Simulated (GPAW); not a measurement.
Computed results, one entry a study.

## Screening of a field by 1T-BiTeI monolayer

The cell holds 3 atoms: 1 I, 1 Bi and 1 Te. Its edges and angles: a = 4.419 Å, b = 4.419 Å, c = 21.772 Å, α = 90.0°, β = 90.0°, γ = 120.0°. Vacuum lies along c.

```xyz
3
Lattice="4.4186 0.0000 0.0000 -2.2093 3.8266 0.0000 0.0000 0.0000 21.7724" Properties=species:S:1:pos:R:3
I     2.2093    1.2755    9.0000
Bi    0.0000    0.0000   11.0694
Te    0.0000    2.5511   12.7724
```

```
method                                                                              : GPAW, PAW setups; slab in vacuum (and 2 further levels or steps)
program                                                                             : GPAW 26.7.0
settings of one run                                                                 : mode pw, cutoff 400 eV, PBE, k mesh (9, 9), fermi-dirac smearing, smearing width 0.05 eV, nbands 160, dipole on, probe 6.8 Å, vac 9 Å
cost                                                                                : 10 runs, 31 min in all on 1 thread of Arm Neoverse V1, shared host (the runs of this entry)
notes                                                                               : The levels nearest the Fermi level on the mesh lie 1.51 eV apart, so the slab is gapped there: the smearing puts the Fermi level inside the gap, and from either face the ionisation energy is the work function plus 0.81 eV. Both are Kohn-Sham levels on the mesh, and semilocal gaps are too small, so the affinity tends to come out too large and the ionisation energy too small. The relaxation of atoms and cell ran in a fully periodic cell without the dipole layer, so the atoms of this polar layer felt a small spurious field. The layer’s cell and atoms come from the relaxation; spin-orbit coupling and temperature are left out.
work function, upper and lower face (Fermi level placed in the gap by the smearing) : 4.846 and 5.214 eV
ionisation energy from the upper face (highest filled level on the mesh)            : 5.66 eV
electron affinity from the upper face (lowest empty Kohn-Sham level on the mesh)    : 4.14 eV
dipole along the normal                                                             : 0.0343 e Å
induced dipole per field                                                            : 0.563 e Å per V/Å
out-of-plane polarisability per area, α/(ε0 A)                                      : 6.02 Å
```

The field induces 0.563 e Å per V/Å, a polarisable thickness α/(ε0 A) of 6.02 Å beside 3.77 Å between the outermost nuclei. A perfect conductor would give the distance between its two image planes; a dielectric of thickness t gives t(1 - 1/ε). The two faces differ by 0.37 eV, the step that the slab's dipole makes (e p/(ε0 A) gives 0.37 eV), so the dipole layer is needed.

[Logs are printed without paths, hosts, clocks, repeated set-up lines and the standing remarks that a program may print on its own settings, such as how far it seeks lower states.]

[Hosts, paths, dates, database ids (printed as entryN), source tags and the programs' standing remarks are cut or masked in the printed files.]
